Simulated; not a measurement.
# Structural relaxation of random alloy of the zinc-blende GaAs-AlAs line, x = 0.75 (64 atoms), part 3 of 3

Wanted: the relaxed structure of random alloy of the zinc-blende GaAs-AlAs line, x = 0.75 (64 atoms) and its electronic structure.

Kohn-Sham DFT, PBE, PAW (set soft_2), plane waves.

The cell: 8 Ga, 32 As and 24 Al. The host structure and its lattice constant were typed by rule, without a check against the phase diagram. Only the Γ point is sampled in the main run, in a cell whose shortest periodic width is 11 Å.

So far. Step 3 (Cell and atoms relaxed): The relaxation changed the energy by -5.01 meV/atom, and atoms moved by 0.031 Å r.m.s., 0.062 Å at most. Step 6 (K-mesh 2×2×2): Forces differ from those of the single point at the relaxed geometry by 2.7 meV/Å r.m.s.; the energy by -68 meV/atom, the pressure by -0.19 GPa and the gap by +0.012 eV. It took 16 min and 8 cycles; the reference's time can't be set against it, since the two runs asked for unlike analyses.

## 7. Functional HSE06

HSE06 mixes in a quarter of exact exchange at short range, which counters self-interaction, at a higher cost.

This step: Kohn-Sham DFT, HSE06, PAW (set soft_2), plane waves.

Input file input.yaml:

```yaml
crystal:
  lattice:
    - [11.47516, -0.00044, 0.00054]
    - [-0.00044, 11.47411, -0.00051]
    - [0.00054, -0.00051, 11.47471]
  atoms:
    [... the 64 atom lines of step 5 ...]
kpoints:
  mp_grid: { grid: [1, 1, 1] }
hamiltonian:
  xc: hse06
scf:
  occupations: { method: fermi_dirac, width: 0.025 }
output:
  forces: true
  stress: true
  populations: true
  dos:
    method: { smearing: { sigma: 0.08 } }
    de: 0.05
    projected: { site_lists: { Al: [Al], As: [As], Ga: [Ga] } }
  eigenvalues: true
```

Launch:

```sh
$ dft run input.yaml --threads 4 --pin off --max-ram 8192MiB --backend cpu --events-out ev --progress --plain --runs-dir out
```

Numbers of over 12 decimals in the logs are rounded to 6 here.

Log:

```text
Warning: output.stress: scf.convergence.dr2_threshold = 1e-7 eV (the SCF's general default) is looser than the 1.6e-9 eV advised for a printed stress (1e-10 eV for each atom of the cell: 64, of which 16 are counted). What an SCF threshold leaves in a stress goes as its square root, and in the free energy as the threshold itself, and one threshold admits the most on a small cell: [...]
Warning: output.stress: scf.exx.energy_threshold = 1e-6 eV is looser than the 1.6e-7 eV advised for a stress under a hybrid functional (1e-8 eV for each atom of the cell: 64, of which 16 are counted). Every SCF of the exchange loop can meet its threshold on dr2 while the loop round them stops early: [...]
exact exchange: scf.exx.singularity resolves to wigner_seitz, which cuts the screened interaction at the faces of the exchange supercell's Wigner-Seitz cell, so that each pair interacts once, at the shortest of its separations (the periodic images that this leaves out come, [...]
[...]
Crystal: 64 atoms, lattice volume = 1510.843 Å³
Basis set: ecut = 420 eV, 29423 PW (Γ), exchange–correlation on 160×160×160 points (8 copies of the dense FFT grid, shifted against one another)
Bands: 394, of which v1, the nominal top of the filled ones, is band 328 counted from 1 (327 counted from 0)
Symmetry: 1 space group operations
[...]
k-points: 1
[...]
SCF iter   1: F=—  HF=-198585.058242 eV  |F-HF|=—  |Δ(HF+E_count)|=         —  Δρ=1.14e-3  dr2=1.71e-2  ethr=1.77e-3  ⟨swp⟩=11.0  Hψ=1628  notcnv=0
[...]
SCF iter   4: F=—  HF=-198585.066636 eV  |F-HF|=—  |Δ(HF+E_count)|=   7.79e-4  Δρ=1.56e-4  dr2=5.80e-4  ethr=7.90e-8  ⟨swp⟩=5.0  Hψ=1627  notcnv=0  defer=8
SCF iter   5: F=-198585.066716 eV  HF=-198585.066681 eV  |F-HF|=3.50e-5  |Δ(HF+E_count)|=   4.51e-5  Δρ=8.75e-5  dr2=7.58e-5  ethr=7.90e-8  ⟨swp⟩=6.0  Hψ=834  notcnv=0  defer=8
SCF 1 stopped early in 5 iterations: F = -198585.066716 eV  dr2 = 7.58e-5
[...]
Exchange kernel: α = 0.2500, screened, ω = 0.2079 Å⁻¹, Wigner–Seitz truncation, v(0) = 964.1603 eV·Å³, q-mesh 1×1×1, nearest image of the exchange supercell L = 11.47 Å, pair-density grid 50×50×50, without the augmentation charges, whose exchange is taken in its separable form (sized by the pseudopotential files, [...]
Frozen-core exchange: fock
SCF iter   1: F=—  HF=-198640.722358 eV  |F-HF|=—  |Δ(HF+E_count)|=         —  Δρ=7.30e-3  dr2=3.58e-1  ethr=1.16e-7  ⟨swp⟩=20.0  Hψ=2448  notcnv=1
[...]
SCF iter   7: F=—  HF=-198640.561726 eV  |F-HF|=—  |Δ(HF+E_count)|=   3.09e-3  Δρ=1.24e-4  dr2=2.43e-4  ethr=6.61e-8  ⟨swp⟩=5.0  Hψ=1119  notcnv=0  defer=8
SCF iter   8: F=-198640.561645 eV  HF=-198640.561667 eV  |F-HF|=2.21e-5  |Δ(HF+E_count)|=   5.87e-5  Δρ=3.45e-5  dr2=4.05e-5  ethr=3.50e-8  ⟨swp⟩=4.0  Hψ=776  notcnv=0
SCF 2 stopped early in 8 iterations: F = -198640.561645 eV  dr2 = 4.05e-5
  Residual-converged pass: ⟨swp⟩=4.0  Hψ=1312  notcnv=0  max |occ|·‖R‖ = 4.9e-6 eV (tolerance 6.7e-6 eV)  dr2=3.89e-5  dr2_onsite=2.19e-6  max |Δocc| = 0.0e0
hybrid outer 1: dexx = +2.159e-1 eV, tail = 1.05e-3 eV
[...]
Frozen-core exchange: fock
SCF iter   1: F=—  HF=-198640.566256 eV  |F-HF|=—  |Δ(HF+E_count)|=         —  Δρ=4.37e-5  dr2=2.13e-5  ethr=7.97e-7  ⟨swp⟩=15.0  Hψ=956  notcnv=0
[...]
SCF iter   7: F=—  HF=-198640.566287 eV  |F-HF|=—  |Δ(HF+E_count)|=   2.12e-8  Δρ=4.11e-7  dr2=2.04e-8  ethr=3.09e-11  ⟨swp⟩=6.0  Hψ=895  notcnv=0  defer=9
SCF iter   8: F=-198640.566287 eV  HF=-198640.566287 eV  |F-HF|=4.02e-9  |Δ(HF+E_count)|=   2.44e-9  Δρ=2.12e-7  dr2=9.58e-9  ethr=2.92e-12 (applied; sched 2.28e-12)  ⟨swp⟩=5.0  Hψ=799  notcnv=0  defer=8
SCF 3 converged in 8 iterations: F = -198640.566287 eV  dr2 = 9.58e-9
[...]
hybrid outer 2: dexx = +1.793e-5 eV, tail = 3.35e-7 eV, Δε = 2.37e-3 eV (about 6.84e-5 eV left of the loop's levels), ΔF = 5.00e-3 eV/Å (tail 6.65e-4)
[...]
Frozen-core exchange: fock
SCF iter   1: F=—  HF=-198640.566286 eV  |F-HF|=—  |Δ(HF+E_count)|=         —  Δρ=1.10e-6  dr2=4.76e-8  ethr=2.55e-10  ⟨swp⟩=20.0  Hψ=1283  notcnv=9
[...]
SCF iter   2: F=-198640.566286 eV  HF=-198640.566286 eV  |F-HF|=2.42e-9  |Δ(HF+E_count)|=   9.60e-9  Δρ=2.58e-7  dr2=4.14e-9  ethr=6.64e-12  ⟨swp⟩=5.0  Hψ=1059  notcnv=0
SCF 4 converged in 2 iterations: F = -198640.566286 eV  dr2 = 4.14e-9
[...]
hybrid SCF converged: 3 outer / 18 inner (+5 warm-up), last move |dexx| = 7.40e-9 eV, tail = 9.19e-9 eV
Stability not checked: this state was not tested for a lower state beside it, because the functional holds exact exchange (a hybrid, or Hartree-Fock), whose exchange loop this test does not read (fock_operator; see scf.lower_state_search)
Free energy (F): -198640.566286 eV
Frozen-core exchange: fock
[...]
Internal energy: -198640.566286 eV  (E = F + TS)
E sigma→0 (E₀):  -198640.566286 eV
Fermi energy:    7.005084 eV
[...]
Σ components = -198640.566286   (vs F -198640.566286, Δ=0.00e0)
--- Forces (eV/Å), atoms counted from 1 ---
  atom   1  Ga    -0.00130540    -0.00002594    -0.00257066
  atom   2  As    -0.00283223    -0.00533424    -0.04213094
  atom   3  Al     0.00102831     0.00084142    -0.00132622
  atom   4  As    -0.00332660     0.00430497    -0.00140310
[...]
atom  64  As     0.02354744     0.02378572    -0.01877422
  max |Σ_I F_I| component: 1.99e-5 eV/Å
--- Stress (GPa, compression-positive) ---
       -1.800701       0.005623      -0.004938
        0.005623      -1.788593       0.006331
       -0.004938       0.006331      -1.792535
  P = ⅓ Tr σ = -1.7939 GPa (-17.939 kbar)
--- Band table (eV) ---
[...]
--- Löwdin populations: 64 sites ---
  site symbol       q [e]
     0     Ga     12.8662
     1     As     15.2322
     2     Al      2.5647
[...]
63     As     15.3084
  spilling = 0.002491 (of n_electrons = 656.000000)
```

Wall time 32 min (4 threads of Intel Xeon at 2.50GHz (Skylake/Cascade Lake), shared host); peak memory 4.5 GiB.

The program notes that the exchange threshold is loose for the stress and the SCF threshold is loose for the stress.

Geometry and reference: those of the single point at the relaxed geometry.

Forces differ from those of the single point at the relaxed geometry by 13 meV/Å r.m.s.; the pressure by -1.8 GPa and the gap by +0.85 eV. It took 32 min and 23 cycles; the reference's time can't be set against it, since the two runs asked for unlike analyses.

Read from the output:

* free energy: -198640.5663 eV
* free energy per atom: -3103.7588 eV/atom
* SCF cycles: 23
* pressure: -1.794 GPa
* r.m.s. force component: 0.01324 eV/Å
* longest force: 0.04381 eV/Å
* Fermi energy: 7.005 eV
* gap (highest filled to lowest empty level): 2.136 eV
* spilling of the projection: 0.002491

Löwdin charges by element (they lack the spilled electrons, 0.026 e an atom on average):

```
element  coordination  atoms  mean charge (e)  spread   least    most
     Al           all     24            0.435  0.0011   0.433   0.437
     As           all     32           -0.309  0.0611  -0.386  -0.231
     Ga           all      8            0.134  9.0e-4   0.133   0.136
```

Charge against the make-up of the first shell:

```
Al neighbours of As  atoms  mean charge (e)
                  2     10           -0.232
                  3     12           -0.309
                  4     10           -0.386
```

Density of states as counts of states in windows of 1 eV (from the Fermi level), total and the larger projections:

```
from (eV)  to (eV)  total  As p  Al p  Al s  Ga p  As s
      -10       -8    0.0   0.0   0.0   0.0   0.0   0.0
       -8       -7   16.1   7.9   1.1   2.3   0.3   0.3
       -7       -6   28.8  15.1   1.6   8.4   0.5   1.5
       -6       -5    5.2   2.7   0.4   1.4   0.1   0.4
       -5       -4   58.8  35.6  12.2   3.6   4.1   2.0
       -4       -3   13.2   8.6   3.3   0.0   1.2   0.0
       -3       -2   53.7  39.8  10.0   0.0   3.4   0.0
       -2       -1   15.6  12.5   1.7   0.0   1.2   0.0
       -1        0    0.7   0.6   0.0   0.0   0.0   0.0
        0        1    0.7   0.0   0.3   0.0   0.1   0.1
        1        2   22.6   3.0   5.2   4.1   1.3   3.8
        2        3   27.1   4.0   9.7   4.5   3.0   2.2
        3        4   28.1   5.3   8.7   3.9   2.5   2.1
        4        5   29.9   7.5  10.5   1.1   3.5   0.0
```

Between -26 and -10 eV lie 144 more states.

The stored curve holds about 336 of the 656 electrons; the rest, give or take the few that broadening carries across the Fermi level, lie in deeper levels below its range.

The levels nearest the highest filled one (over half full), pooled over k-points and spins:

```
level less the highest filled one (eV)  occupation
                                -0.915           2
                                -0.913           2
                                -0.908           2
                               -0.0035           2
                               -0.0015           2
                                     0           2
                                  2.14           0
                                  2.14           0
                                  2.14           0
                                  2.18           0
                                  2.34           0
                                  2.43           0
```

## 8. Functional r2SCAN (500 eV)

The meta-GGA r2SCAN uses the kinetic energy density as well as the density and its gradient. Besides, the cutoff goes from 420 to 500 eV.

This step: Kohn-Sham DFT, r2SCAN, PAW (set soft_2), plane waves.

input.yaml: that of step 7 with these lines changed.

```diff
@@ -10,3 +10,3 @@
 hamiltonian:
-  xc: hse06
+  xc: r2scan
 scf:
```

Log:

```text
[...]
Crystal: 64 atoms, lattice volume = 1510.843 Å³
Basis set: ecut = 500 eV, 38401 PW (Γ), exchange–correlation on 360×360×360 points (64 copies of the dense FFT grid, shifted against one another)
Bands: 394, of which v1, the nominal top of the filled ones, is band 328 counted from 1 (327 counted from 0)
Symmetry: 1 space group operations
[...]
k-points: 1
[...]
SCF iter   1: F=—  HF=-198990.962267 eV  |F-HF|=—  |Δ(HF+E_count)|=         —  Δρ=5.95e-3  dr2=6.07e-1  dr2_τ=2.42e-1  ethr=1.77e-3  ⟨swp⟩=6.0  Hψ=1474  notcnv=0  defer=14
[...]
SCF iter   8: F=—  HF=-198991.498344 eV  |F-HF|=—  |Δ(HF+E_count)|=   1.34e-6  Δρ=2.14e-6  dr2=1.67e-7  dr2_τ=1.40e-9  ethr=3.69e-10  ⟨swp⟩=2.0  Hψ=616  notcnv=0  defer=56
SCF iter   9: F=-198991.498344 eV  HF=-198991.498344 eV  |F-HF|=2.00e-8  |Δ(HF+E_count)|=   2.04e-9  Δρ=1.08e-6  dr2=2.76e-8  dr2_τ=2.28e-10  ethr=1.52e-11  ⟨swp⟩=13.0  Hψ=2140  notcnv=0
SCF 1 converged in 9 iterations: F = -198991.498344 eV  dr2 = 2.76e-8
[...]
SCF converged after 9 iterations
Free energy (F): -198991.498344 eV
[...]
Internal energy: -198991.498344 eV  (E = F + TS)
E sigma→0 (E₀):  -198991.498344 eV
Fermi energy:    7.069305 eV
[...]
Σ components = -198991.498344   (vs F -198991.498344, Δ=0.00e0)
--- Forces (eV/Å), atoms counted from 1 ---
  atom   1  Ga     0.00692122     0.00196954    -0.00555214
  atom   2  As    -0.00301521    -0.00436698    -0.06030882
  atom   3  Al     0.00240543     0.00242170    -0.00361754
  atom   4  As    -0.00160672     0.00144886    -0.00045305
[...]
atom  64  As     0.03037298     0.03156406    -0.02886831
  max |Σ_I F_I| component: 1.58e-5 eV/Å
--- Stress (GPa, compression-positive) ---
       -2.083877       0.004955      -0.005263
        0.004955      -2.071638       0.006017
       -0.005263       0.006017      -2.072489
  P = ⅓ Tr σ = -2.0760 GPa (-20.760 kbar)
--- Band table (eV) ---
[...]
--- Löwdin populations: 64 sites ---
  site symbol       q [e]
     0     Ga     12.8672
     1     As     15.2483
     2     Al      2.5295
[...]
63     As     15.3341
  spilling = 0.002515 (of n_electrons = 656.000000)
```

It took 4.5 min on 4 threads; peak memory 4.4 GiB.

Geometry and reference: those of the single point at the relaxed geometry.

Forces differ from those of the single point at the relaxed geometry by 19 meV/Å r.m.s.; the pressure by -2.1 GPa and the gap by +0.52 eV. It took 4.5 min and 9 cycles; the reference's time can't be set against it, since the two runs asked for unlike analyses.

## 9. Functional PBEsol

PBEsol restores the gradient expansion of exchange for slowly varying densities and usually gives shorter bonds in solids than PBE.

This step: Kohn-Sham DFT, PBEsol, PAW (set soft_2), plane waves.

input.yaml: that of step 8 with these lines changed.

```diff
@@ -10,3 +10,3 @@
 hamiltonian:
-  xc: r2scan
+  xc: pbesol
 scf:
```

Log:

```text
[...]
Crystal: 64 atoms, lattice volume = 1510.843 Å³
Basis set: ecut = 420 eV, 29423 PW (Γ), exchange–correlation on 160×160×160 points (8 copies of the dense FFT grid, shifted against one another)
Bands: 394, of which v1, the nominal top of the filled ones, is band 328 counted from 1 (327 counted from 0)
Symmetry: 1 space group operations
[...]
k-points: 1
[...]
SCF iter   1: F=—  HF=-196572.366034 eV  |F-HF|=—  |Δ(HF+E_count)|=         —  Δρ=1.39e-3  dr2=5.70e-2  ethr=1.77e-3  ⟨swp⟩=6.0  Hψ=1475  notcnv=0  defer=11
[...]
SCF iter   7: F=—  HF=-196572.329066 eV  |F-HF|=—  |Δ(HF+E_count)|=   5.04e-6  Δρ=3.22e-6  dr2=1.71e-7  ethr=2.95e-10  ⟨swp⟩=2.0  Hψ=665  notcnv=0  defer=53
SCF iter   8: F=-196572.329067 eV  HF=-196572.329067 eV  |F-HF|=2.14e-8  |Δ(HF+E_count)|=   2.37e-7  Δρ=1.02e-6  dr2=1.63e-8  ethr=1.52e-11  ⟨swp⟩=12.0  Hψ=2330  notcnv=0
SCF 1 converged in 8 iterations: F = -196572.329067 eV  dr2 = 1.63e-8
[...]
SCF converged after 8 iterations
Free energy (F): -196572.329067 eV
[...]
Internal energy: -196572.329067 eV  (E = F + TS)
E sigma→0 (E₀):  -196572.329067 eV
Fermi energy:    6.904174 eV
[...]
Σ components = -196572.329067   (vs F -196572.329067, Δ=0.00e0)
--- Forces (eV/Å), atoms counted from 1 ---
  atom   1  Ga     0.00174942     0.00019245    -0.00328679
  atom   2  As    -0.00144998    -0.00085292    -0.08748206
  atom   3  Al     0.00024431     0.00423782    -0.00176043
  atom   4  As     0.00163185    -0.00212887     0.00039788
[...]
atom  64  As     0.04115366     0.04375911    -0.04446230
  max |Σ_I F_I| component: 2.64e-6 eV/Å
--- Stress (GPa, compression-positive) ---
       -2.121169       0.004302      -0.004893
        0.004302      -2.109575       0.005524
       -0.004893       0.005524      -2.109940
  P = ⅓ Tr σ = -2.1136 GPa (-21.136 kbar)
--- Band table (eV) ---
[...]
--- Löwdin populations: 64 sites ---
  site symbol       q [e]
     0     Ga     12.9219
     1     As     15.1951
     2     Al      2.5928
[...]
63     As     15.2786
  spilling = 0.002241 (of n_electrons = 656.000000)
```

It took 2.1 min on 4 threads; peak memory 2 GiB; 2.9 min of CPU time.

Geometry and reference: those of the single point at the relaxed geometry.

Forces differ from those of the single point at the relaxed geometry by 27 meV/Å r.m.s.; the pressure by -2.1 GPa and the gap by -0.082 eV.

## 10. All settings compared

Each row is set against the single point at the relaxed geometry (Kohn-Sham DFT, PBE, PAW (set soft_2), plane waves; r.m.s. force component 0.00179 eV/Å). Energies are set beside the reference only for runs with its functional, potentials and electron count. Times are for 4 threads of Intel Xeon at 2.50GHz (Skylake/Cascade Lake), shared host. The reference's time includes grids, which some other runs skip.

```
                       run  Δ force, r.m.s. (meV/Å)  Δ energy (meV/atom)  Δ pressure (GPa)  Δ gap (eV)  cycles     time  host memory (GiB)
                 reference                        -                    -                 -           -       8  2.5 min                2.0
              k-mesh 2×2×2                     2.66                -67.9            -0.190      0.0116       8   16 min                6.4
          functional HSE06                     13.3                    -             -1.82       0.853      23   32 min                4.5
functional r2SCAN (500 eV)                     19.0                    -             -2.10       0.518       9  4.5 min                4.4
         functional PBEsol                     27.4                    -             -2.14     -0.0823       8  2.1 min                2.0
```

## 11. Summary of results

```yaml
energy_change_in_the_relaxation: -5.013 meV/atom
r_m_s_displacement: 0.031 Å
largest_displacement: 0.062 Å
free_energy_per_atom: -3102.8920 eV/atom
density: 3.96 g/cm³
pressure: 0.02533 GPa
r_m_s_force_component: 0.00179 eV/Å
spacing_of_highest_filled_and_lowest_empty_level: 1.282 eV
wall_time_of_the_7_dft_runs: 64 min
```

Relaxation lowers the energy by 5.01 meV/atom and moves atoms by 0.031 Å r.m.s.; the r.m.s. force component goes from 0.22 to 0.0018 eV/Å. Displacements are taken in the final cell, so they leave out its strain. By the final cutoffs no bond was broken or made. The cell grew by 0.1 % in volume. First to last step the energy falls by 0.321 eV, across changes of basis; the largest move, 0.06 Å, is that of As2. The As-Ga bonds go from 2.487 Å (spread 0.026) to 2.491 Å (spread 0.001). Counting bonds as in the table, all Al atoms have 4, all As atoms have 4 and all Ga atoms have 4 bonded neighbours. Between filled and empty levels lie 1.28 eV (at Γ alone); a semilocal functional tends to put such gaps too low.

Among the changes of functional, dispersion, potentials or spin set against this reference, functional PBEsol moves the forces most, by 27 meV/Å r.m.s. The gap changes by +0.85 eV with HSE06.

[Logs are printed without paths, hosts, clocks, repeated set-up lines and the standing remarks that a program may print on its own settings, such as how far it seeks lower states.]

[Hosts, paths, dates, database ids (printed as entryN), source tags and the programs' standing remarks are cut or masked in the printed files.]
